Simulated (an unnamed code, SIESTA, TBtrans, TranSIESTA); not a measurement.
# Green-function transport: 2 layers of Ag in Ir(111), on the host's in-plane sites

Which level of theory is enough for the transmission of 2 layers of Ag in Ir(111), on the host's in-plane sites? The current runs along the third cell vector; the first and last atoms are layers of the leads.

Program: SIESTA 5.4.2, TranSIESTA 5.4.2, TBtrans 5.4.2 and the unnamed code. Level of theory: PBE, numerical atomic orbitals (DZP), PseudoDojo norm-conserving files converted to PSML; other levels are named step by step, in the first sound run; inputs show where later runs differ. Results are calculated unless marked as measured.

### Step 1. The starting structure

The cell holds 15 atoms: 13 Ir and 2 Ag. Its edges and angles: a = 2.737 Å, b = 2.737 Å, c = 34.557 Å, α = 90.0°, β = 90.0°, γ = 60.0°. Regions: left electrode layer, 3 atoms (3 Ir); scattering region, 9 atoms (7 Ir and 2 Ag); right electrode layer, 3 atoms (3 Ir). The structure's axis is c.

As a file:

```xyz
15
Lattice="2.7365 0.0000 0.0000 1.3683 2.3699 0.0000 0.0000 0.0000 34.5570" Properties=species:S:1:pos:R:3 pbc="T T T"
Ir    0.0000    0.0000    1.1172
Ir    1.3683    0.7900    3.3515
Ir    2.7365    1.5799    5.5859
Ir    0.0000    0.0000    7.8202
Ir    1.3683    0.7900   10.0546
Ir    2.7365    1.5799   12.2889
Ag    0.0000    0.0000   14.7837
Ag    1.3683    0.7900   17.5390
Ir    2.7365    1.5799   20.0338
Ir    0.0000    0.0000   22.2681
Ir    1.3683    0.7900   24.5024
Ir    2.7365    1.5799   26.7368
Ir    0.0000    0.0000   28.9711
Ir    1.3683    0.7900   31.2055
Ir    2.7365    1.5799   33.4398
```

### Step 2. One principal layer of the lead

First the electrode alone: a periodic run of one principal layer, saved for the self-energies. Its Fermi level is the reference for all that follows.

ELEC.fdf

```
SystemLabel ELEC
NumberOfAtoms 3
NumberOfSpecies 2
%block ChemicalSpeciesLabel
  1 77 Ir
  2 47 Ag
%endblock ChemicalSpeciesLabel
LatticeConstant 1.0 Ang
%block LatticeVectors
  2.736503 0.000000 0.000000
  1.368252 2.369881 0.000000
  0.000000 0.000000 6.703037
%endblock LatticeVectors
AtomicCoordinatesFormat Ang
%block AtomicCoordinatesAndAtomicSpecies
  0.000000 0.000000 1.117173 1
  1.368252 0.789960 3.351518 1
  2.736503 1.579921 5.585864 1
%endblock AtomicCoordinatesAndAtomicSpecies
XC.Functional GGA
XC.Authors PBE
PAO.BasisSize DZP
PAO.EnergyShift 0.01 Ry
PAO.SplitNorm 0.15
Mesh.Cutoff 300 Ry
ElectronicTemperature 300 K
Spin non-polarized
MaxSCFIterations 200
SCF.MustConverge true
SCF.DM.Tolerance 0.0001
SCF.H.Tolerance 0.001 eV
SCF.Mixer.Method Pulay
SCF.Mixer.Weight 0.05
SCF.Mixer.History 10
WriteMullikenPop 1
%block kgrid.MonkhorstPack
  10 0 0 0.0
  0 10 0 0.0
  0 0 14 0.0
%endblock kgrid.MonkhorstPack
Diag.ParallelOverK true
TS.HS.Save true
TS.DE.Save true
```

The run is started by

```
$ OMP_NUM_THREADS=1 mpirun -n 4 siesta ELEC.fdf > dzp.lead.out
```

Output:

```text
[set-up: chosen lines alone; mixer, timer, moment and ruler lines and repeats of a warning are left out throughout]
                           *  WELCOME TO SIESTA  *
reinit: Reading from file ELEC.fdf
reinit: System Label: ELEC
Semicore shell(s) with  8 electrons included in the valence for Ir
Semicore shell(s) with  8 electrons included in the valence for Ag
%block PAO.Basis                 # Define Basis set
# WARNING: This information might be incomplete!
Ir                    5                    # Species label, number of l-shells
 n=5   0   1                         # n, l, Nzeta
   2.552
   1.000
 n=6   0   2                         # n, l, Nzeta
   5.960      4.325
   1.000      1.000
 n=5   1   1                         # n, l, Nzeta
   3.009
   1.000
 n=6   1   1                         # n, l, Nzeta
   5.960
   1.000
 n=5   2   2                         # n, l, Nzeta
   4.830      3.273
   1.000      1.000
Ag                    5                    # Species label, number of l-shells
 n=4   0   1                         # n, l, Nzeta
   2.481
   1.000
 n=5   0   2                         # n, l, Nzeta
   6.899      5.057
   1.000      1.000
 n=4   1   1                         # n, l, Nzeta
   2.799
   1.000
 n=5   1   1                         # n, l, Nzeta
   6.899
   1.000
 n=4   2   2                         # n, l, Nzeta
   4.369      2.859
   1.000      1.000
%endblock PAO.Basis
siesta: System type = bulk
initatomlists: Number of atoms, orbitals, and projectors:      3    57    96
redata: Spin configuration                          = none
redata: Mesh Cutoff                                 =   300.0000 Ry
redata: Max. number of SCF Iter                     =      200
Total number of electrons:    51.000000
siesta: k-grid: Number of k-points = 760
Attempting to read DM from file... Failed...
InitMesh: MESH = 30 x 30 x 72 = 64800
InitMesh: Mesh cutoff (required, used) =   300.000   318.877 Ry
[...]
iscf     Eharris(eV)        E_KS(eV)     FreeEng(eV)     dDmax    Ef(eV) dHmax(eV)
   scf:    1    -9450.890556    -9392.293867    -9392.298752  1.847895  0.755101  8.622790
   scf:    2    -9394.086833    -9393.201112    -9393.206111  0.062303  0.562540  7.822397
   scf:    3    -9399.392249    -9397.331845    -9397.338547  0.584366 -1.341195  0.091643
   scf:    4    -9397.335403    -9397.334639    -9397.341278  0.014755 -1.286039  0.225988
   scf:    5    -9397.340208    -9397.337570    -9397.344208  0.020800 -1.313720  0.012367
   scf:    6    -9397.337230    -9397.337438    -9397.344041  0.002280 -1.304071  0.050246
   scf:    7    -9397.337673    -9397.337591    -9397.344213  0.003571 -1.316808  0.007224
   scf:    8    -9397.337596    -9397.337593    -9397.344212  0.000196 -1.317236  0.006413
   scf:    9    -9397.337593    -9397.337593    -9397.344214  0.000697 -1.319376  0.000790
   scf:   10    -9397.337593    -9397.337593    -9397.344214  0.000175 -1.319823  0.000085
mix: Pulay -- inversion failed, > SVD [rank/size] 4 / 9
   scf:   11    -9397.337593    -9397.337593    -9397.344214  0.000002 -1.319816  0.000108
SCF Convergence by DM+H criterion
max |DM_out - DM_in|         :     0.0000018838
max |H_out - H_in|      (eV) :     0.0001081746
SCF cycle converged after 11 iterations
[...]
siesta: E_KS(eV) =            -9397.3376
[...]
Max    0.000011    constrained
[...]
siesta: Final energy (eV):
siesta:  Band Struct. =   -1629.779473
siesta:       Kinetic =    2622.054586
siesta:       Hartree =    1211.944614
siesta:         Edftu =       0.000000
siesta:       Eso     =       0.000000
siesta:    Ext. field =       0.000000
siesta:         Exch. =   -1671.471498
siesta:         Corr. =    -111.625449
siesta:     Bulk bias =       0.000000
siesta:   Exch.-corr. =   -1783.096947
siesta:  Ion-electron =   -5404.591173
siesta:       Ion-ion =   -6043.648674
siesta:       Ekinion =       0.000000
siesta: D3 dispersion =       0.000000
siesta:         Total =   -9397.337593
siesta:         Fermi =      -1.319816
[...]
WARNING: BASIS_ENTHALPY and BASIS_HARRIS_ENTHALPY files are deprecated. They will be removed in future releases.
[...]
Mulliken Atomic Populations:
Atom #   charge [q] valence [e]  Species
     1     0.000000   17.000000  Ir
     2    -0.000000   17.000000  Ir
     3     0.000000   17.000000  Ir
--------------------
 Total    -0.000000
[...]
Job completed
Job completed
```

Elapsed: 14 s, on 4 MPI ranks of Arm Neoverse V1, shared host; peak memory 0.69 GiB.

Numbers from this step:

```yaml
free_energy: -9397.3442 eV
fermi_energy: -1.320 eV
orbitals: 57
largest_coupling_past_the_next_principal_layer: 0 eV
```

SIESTA lists orbital radii in bohr. The longest on the lead's atoms, 5.96 bohr, is 3.15 Å, so two such orbitals overlap up to 6.31 Å; the nearest atoms of layers two apart are 9.08 Å apart. The projectors of the pseudopotentials let the Hamiltonian reach a little farther than the overlap.

The open system couples each principal layer to its neighbours alone. The stored Hamiltonian has no element past the next layer.

### Step 3. The junction at zero bias, case PBE, DZP

This step: PBE, numerical atomic orbitals (DZP), PseudoDojo norm-conserving files converted to PSML; open system by non-equilibrium Green functions (TranSIESTA 5.4.2).

Now the junction itself. A periodic cycle gives a start, then the density is found from Green functions with open boundaries, summed on a complex contour that starts below the deepest valence shell.

DEV.fdf

```
SystemLabel DEV
NumberOfAtoms 15
NumberOfSpecies 2
%block ChemicalSpeciesLabel
  1 77 Ir
  2 47 Ag
%endblock ChemicalSpeciesLabel
LatticeConstant 1.0 Ang
%block LatticeVectors
  2.736503 0.000000 0.000000
  1.368252 2.369881 0.000000
  0.000000 0.000000 34.557001
%endblock LatticeVectors
AtomicCoordinatesFormat Ang
%block AtomicCoordinatesAndAtomicSpecies
  0.000000 0.000000 1.117173 1
  1.368252 0.789960 3.351518 1
  2.736503 1.579921 5.585864 1
  0.000000 0.000000 7.820209 1
  1.368252 0.789960 10.054555 1
  2.736503 1.579921 12.288900 1
  0.000000 0.000000 14.783701 2
  1.368252 0.789960 17.538955 2
  2.736503 1.579921 20.033755 1
  0.000000 0.000000 22.268101 1
  1.368252 0.789960 24.502446 1
  2.736503 1.579921 26.736792 1
  0.000000 0.000000 28.971137 1
  1.368252 0.789960 31.205483 1
  2.736503 1.579921 33.439828 1
%endblock AtomicCoordinatesAndAtomicSpecies
XC.Functional GGA
XC.Authors PBE
PAO.BasisSize DZP
PAO.EnergyShift 0.01 Ry
PAO.SplitNorm 0.15
Mesh.Cutoff 300 Ry
ElectronicTemperature 300 K
Spin non-polarized
MaxSCFIterations 200
SCF.MustConverge true
SCF.DM.Tolerance 0.002
SCF.H.Tolerance 0.03 eV
TS.SCF.DM.Tolerance 0.0001
TS.SCF.H.Tolerance 2.205e-04 Ry
SCF.Mixer.Method Pulay
SCF.Mixer.Weight 0.05
SCF.Mixer.History 10
WriteMullikenPop 1
%block kgrid.MonkhorstPack
  10 0 0 0.0
  0 10 0 0.0
  0 0 2 0.0
%endblock kgrid.MonkhorstPack
%block TS.Elecs
  Left
  Right
%endblock TS.Elecs
%block TS.Elec.Left
  HS ELEC.TSHS
  DM-init bulk
  chemical-potential Left
  semi-inf-direction -A3
  electrode-position 1
  bulk true
  Eta 0.0001 eV
  Out-of-core true
  tbt.Out-of-core false
%endblock TS.Elec.Left
%block TS.Elec.Right
  HS ELEC.TSHS
  DM-init bulk
  chemical-potential Right
  semi-inf-direction +A3
  electrode-position end -1
  bulk true
  Eta 0.0001 eV
  Out-of-core true
  tbt.Out-of-core false
%endblock TS.Elec.Right
%block TS.ChemPots
  Left
  Right
%endblock TS.ChemPots
%block TS.ChemPot.Left
  mu V/2
  contour.eq
    begin
      C-Left
      T-Left
    end
%endblock TS.ChemPot.Left
%block TS.Contour.C-Left
  part circle
  from -120.0 eV + V/2 to -10 kT + V/2
  points 40
  method g-legendre
%endblock TS.Contour.C-Left
%block TS.Contour.T-Left
  part tail
  from prev to inf
  points 10
  method g-fermi
%endblock TS.Contour.T-Left
%block TS.ChemPot.Right
  mu -V/2
  contour.eq
    begin
      C-Right
      T-Right
    end
%endblock TS.ChemPot.Right
%block TS.Contour.C-Right
  part circle
  from -120.0 eV - V/2 to -10 kT - V/2
  points 40
  method g-legendre
%endblock TS.Contour.C-Right
%block TS.Contour.T-Right
  part tail
  from prev to inf
  points 10
  method g-fermi
%endblock TS.Contour.T-Right
TS.Elecs.Neglect.Principal true
TS.Contours.Eq.Pole 2.5 eV
%block TS.Contours.nEq
  neq
%endblock TS.Contours.nEq
%block TS.Contour.nEq.neq
  part line
  from -|V|/2 - 5 kT to |V|/2 + 5 kT
  delta 0.02 eV
  method mid-rule
%endblock TS.Contour.nEq.neq
Diag.ParallelOverK true
SaveElectrostaticPotential true
DM.UseSaveDM true
SolutionMethod transiesta
TS.Voltage 0 eV
TS.SCF.dQ.Converge false
TS.Contours.nEq.Eta 0.005 eV
```

The run is started by

```
$ OMP_NUM_THREADS=1 mpirun -n 4 siesta DEV.fdf > dzp.scf0.out
```

Output:

```text
[set-up: chosen lines alone; mixer, timer, moment and ruler lines and repeats of a warning are left out throughout]
                           *  WELCOME TO SIESTA  *
reinit: Reading from file DEV.fdf
reinit: System Label: DEV
Semicore shell(s) with  8 electrons included in the valence for Ir
Semicore shell(s) with  8 electrons included in the valence for Ag
# WARNING: This information might be incomplete!
siesta: System type = bulk
initatomlists: Number of atoms, orbitals, and projectors:     15   285   452
redata: Spin configuration                          = none
redata: Mesh Cutoff                                 =   300.0000 Ry
redata: Max. number of SCF Iter                     =      200
Total number of electrons:   259.000000
siesta: k-grid: Number of k-points = 116
Electrode: Left has very few k-points in the semi-infinite direction, at least 20 is recommended.
ts: Voltage                                         =    0.0000 Volts
ts: Electronic temperature                          =  300.000000 K
ts: Solution method                                 =    BTD
ts:           >> Electrodes <<
ts: >> Left
ts:   Semi-infinite direction for electrode         = negative wrt. E3
ts:   Chemical shift                                =    0.000000 eV
ts:   Electronic temperature                        =  300.000000 K
ts:   Bulk H, S in electrode region                 =    T
ts: >> Right
ts:   Semi-infinite direction for electrode         = positive wrt. E3
ts:   Chemical shift                                =    0.000000 eV
ts:   Electronic temperature                        =  300.000000 K
ts:   Bulk H, S in electrode region                 =    T
ts:            >> Residual contour <<
ts:    Number of poles                              =   16
ts:          >> Equilibrium contour <<
 Left principal cell is perfect!
 Right principal cell is perfect!
Attempting to read DM, EDM from TSDE file... Failed...
Attempting to read DM from file... Failed...
transiesta: Initialization run using siesta
InitMesh: MESH = 30 x 30 x 384 = 345600
InitMesh: Mesh cutoff (required, used) =   300.000   341.265 Ry
[...]
iscf     Eharris(eV)        E_KS(eV)     FreeEng(eV)     dDmax    Ef(eV) dHmax(eV)
   scf:    1   -49165.896588   -49060.304905   -49060.322754  1.847509  0.567891143.704780
   scf:    2    -5221.418799   -35092.962933   -35092.992709  1.271829  3.864737**********
   scf:    3   -50495.848031   -49091.146338   -49091.178989  1.133345  0.522893120.983081
   scf:    4   -49148.686668   -49131.321298   -49131.346588  0.120403  0.306210 48.224772
   scf:    5   -49096.985055   -49118.261223   -49118.288926  0.124176  0.030819100.683759
   scf:    6   -49100.733404   -49113.382669   -49113.410417  0.249195 -0.804126119.483200
   scf:    7   -49094.583313   -49110.836111   -49110.864734  0.137580 -1.383467109.892369
   scf:    8   -49152.967243   -49138.347989   -49138.377817  0.091092 -1.776774 54.810777
   scf:    9   -49144.699589   -49142.907822   -49142.935768  0.106530 -2.083064 57.356634
   scf:   10   -49145.510250   -49144.555874   -49144.582153  0.062219 -2.309871 56.349865
   scf:   11   -49156.872556   -49153.387934   -49153.412195  0.035667 -2.420555 14.648360
   scf:   12   -49155.406716   -49154.559362   -49154.582893  0.018059 -2.431875  7.864357
   scf:   13   -49155.206079   -49155.125025   -49155.148099  0.025353 -2.470226  2.665917
   scf:   14   -49155.166354   -49155.152552   -49155.175589  0.004791 -2.475909  1.154890
   scf:   15   -49155.172832   -49155.164065   -49155.187370  0.008668 -2.505688  1.008818
   scf:   16   -49155.173591   -49155.176106   -49155.199624  0.021384 -2.551000  0.821726
   scf:   17   -49155.179022   -49155.178836   -49155.202388  0.002197 -2.553676  0.179421
   scf:   18   -49155.178946   -49155.179206   -49155.202821  0.003842 -2.567081  0.168854
   scf:   19   -49155.181001   -49155.180225   -49155.203749  0.001969 -2.558384  0.093235
   scf:   20   -49155.181544   -49155.180947   -49155.204438  0.002231 -2.554338  0.126757
   scf:   21   -49155.181354   -49155.181160   -49155.204642  0.001045 -2.553640  0.141127
   scf:   22   -49155.181228   -49155.181195   -49155.204681  0.000304 -2.554862  0.119022
   scf:   23   -49155.182451   -49155.181894   -49155.205370  0.003645 -2.562730  0.083542
   scf:   24   -49155.181995   -49155.181954   -49155.205417  0.000401 -2.561218  0.053506
[... further lines left out ...]
ts-q:   156.517    50.506     0.493    50.506     0.497  0.133E-01
ts-scf:    5   -55343.515557   -55343.054292   -55343.054292  0.011317 -2.562001  0.906196
ts-q:   156.514    50.506     0.494    50.506     0.494  0.959E-02
ts-scf:    6   -55343.005681   -55343.031814   -55343.031814  0.001294 -2.562001  0.786253
ts-q:   156.507    50.506     0.494    50.506     0.494  0.815E-03
ts-scf:    7   -55342.962957   -55343.002937   -55343.002937  0.001469 -2.562001  0.028722
ts-q:   156.507    50.506     0.494    50.506     0.494  0.102E-02
ts-scf:    8   -55343.020158   -55343.011447   -55343.011447  0.000149 -2.562001  0.029351
ts-q:   156.508    50.506     0.494    50.506     0.494  0.134E-02
ts-scf:    9   -55343.008145   -55343.009636   -55343.009636  0.000196 -2.562001  0.027894
ts-q:   156.507    50.506     0.494    50.506     0.494  0.109E-02
ts-scf:   10   -55343.006273   -55343.008085   -55343.008085  0.000135 -2.562001  0.023130
ts-q:   156.508    50.506     0.493    50.506     0.494  0.133E-02
ts-scf:   11   -55343.023060   -55343.015446   -55343.015446  0.000374 -2.562001  0.023351
ts-q:   156.507    50.506     0.493    50.506     0.494  0.131E-02
ts-scf:   12   -55343.042412   -55343.028942   -55343.028942  0.000444 -2.562001  0.012727
ts-q:   156.507    50.506     0.493    50.506     0.494  0.131E-02
ts-scf:   13   -55343.037738   -55343.033341   -55343.033341  0.000092 -2.562001  0.014706
ts-q:   156.507    50.506     0.493    50.506     0.494  0.139E-02
ts-scf:   14   -55343.039131   -55343.036193   -55343.036193  0.000064 -2.562001  0.008749
ts-q:   156.507    50.506     0.493    50.506     0.494  0.137E-02
ts-scf:   15   -55343.031744   -55343.033983   -55343.033983  0.000138 -2.562001  0.001412
ts-q:   156.507    50.506     0.493    50.506     0.494  0.137E-02
ts-scf:   16   -55343.034080   -55343.034029   -55343.034029  0.000009 -2.562001  0.001023
SCF Convergence by DM+H criterion
max |DM_out - DM_in|         :     0.0000085184
max |H_out - H_in|      (eV) :     0.0010225667
     Q(TS) - Q(dev)          :     0.0013719367
SCF cycle converged after 16 iterations
[...]
siesta: E_KS(eV) =           -49155.2187
[...]
Max    0.350554    constrained
[...]
Max    0.350554    constrained
[...]
transiesta: Charge distribution, target =    259.00000
Total charge                  [Q]  :    259.00137
Device                        [D]  :    156.50746
Left                          [E1] :    50.50633
Left                 / device [C1] :     0.49341
Right                         [E2] :    50.50633
Right                / device [C2] :     0.49417
Other                         [O]  :      0.49367
Excess charge                [dQ]  :  1.37194E-03
[...]
siesta: Final energy (eV):
siesta:  Band Struct. =   -8541.387786
siesta:       Kinetic =   14244.308067
siesta:       Hartree =    7366.651003
siesta:         Edftu =       0.000000
siesta:       Eso     =       0.000000
siesta:    Ext. field =       0.000000
siesta:         Exch. =   -8433.544549
siesta:         Corr. =    -552.513610
siesta:     Bulk bias =       0.000000
siesta:   Exch.-corr. =   -8986.058159
siesta:  Ion-electron =  -30956.995614
siesta:       Ion-ion =  -30823.124029
siesta:       Ekinion =       0.000000
siesta: D3 dispersion =       0.000000
siesta:         Total =  -49155.218732
ts:         E-dN  =       0.000000
ts:     Band Stru =   -5152.397268
ts:       Kinetic =    9010.933012
ts:      Ion-elec =  -31911.435856
ts:         Total =  -55343.034029
siesta:         Fermi =      -2.562001
siesta: Atomic forces (eV/Ang):
siesta:      1   -0.000000   -0.000000    0.005063
siesta:      2   -0.000001    0.000001    0.020922
siesta:      3   -0.000001   -0.000004    0.209369
siesta:      4    0.000001    0.000000    0.069569
siesta:      5    0.000003    0.000005    0.350554
siesta:      6   -0.000014   -0.000010    0.161515
siesta:      7   -0.000004   -0.000002    0.054441
siesta:      8    0.000003    0.000003   -0.058502
siesta:      9    0.000016    0.000008   -0.166668
siesta:     10   -0.000005   -0.000003   -0.348377
siesta:     11   -0.000002    0.000001   -0.097323
siesta:     12    0.000002   -0.000002    0.069114
siesta:     13    0.000003    0.000002   -0.255244
siesta:     14   -0.000002    0.000001   -0.015536
siesta:     15    0.000002   -0.000001   -0.004965
siesta: ----------------------------------------
siesta:    Tot    0.000000   -0.000001   -0.006068
[...]
WARNING: BASIS_ENTHALPY and BASIS_HARRIS_ENTHALPY files are deprecated. They will be removed in future releases.
[...]
Mulliken Atomic Populations:
Atom #   charge [q] valence [e]  Species
     1     0.000000   17.000000  Ir
     2    -0.000018   17.000018  Ir
     3     0.000145   16.999855  Ir
     4    -0.004483   17.004483  Ir
     5     0.003727   16.996273  Ir
     6     0.031295   16.968705  Ir
     7    -0.031338   19.031338  Ag
     8    -0.031271   19.031271  Ag
     9     0.031245   16.968755  Ir
    10     0.003764   16.996236  Ir
    11    -0.002689   17.002689  Ir
    12    -0.001498   17.001498  Ir
    13    -0.000252   17.000252  Ir
    14     0.000000   17.000000  Ir
    15     0.000000   17.000000  Ir
--------------------
 Total    -0.001372
[...]
Job completed
Job completed
```

Run time: 2.9 min. Hardware: 4 MPI ranks; peak memory 1 GiB.

This step gave:

```yaml
orbitals: 285
excess_charge_of_the_open_region: 0.00137 e
```

The open region is not held to a fixed charge; it ends 0.0014 electron over neutrality, which is small.

(Continued in part 2 of 4.)

[Logs are printed without paths, hosts, clocks, repeated set-up lines and the standing remarks that a program may print on its own settings, such as how far it seeks lower states.]

[Hosts, paths, dates, database ids (printed as entryN), source tags and the programs' standing remarks are cut or masked in the printed files.]

[The hand estimate by Mott's formula is printed only where it lies within 25 % of the full integral.]
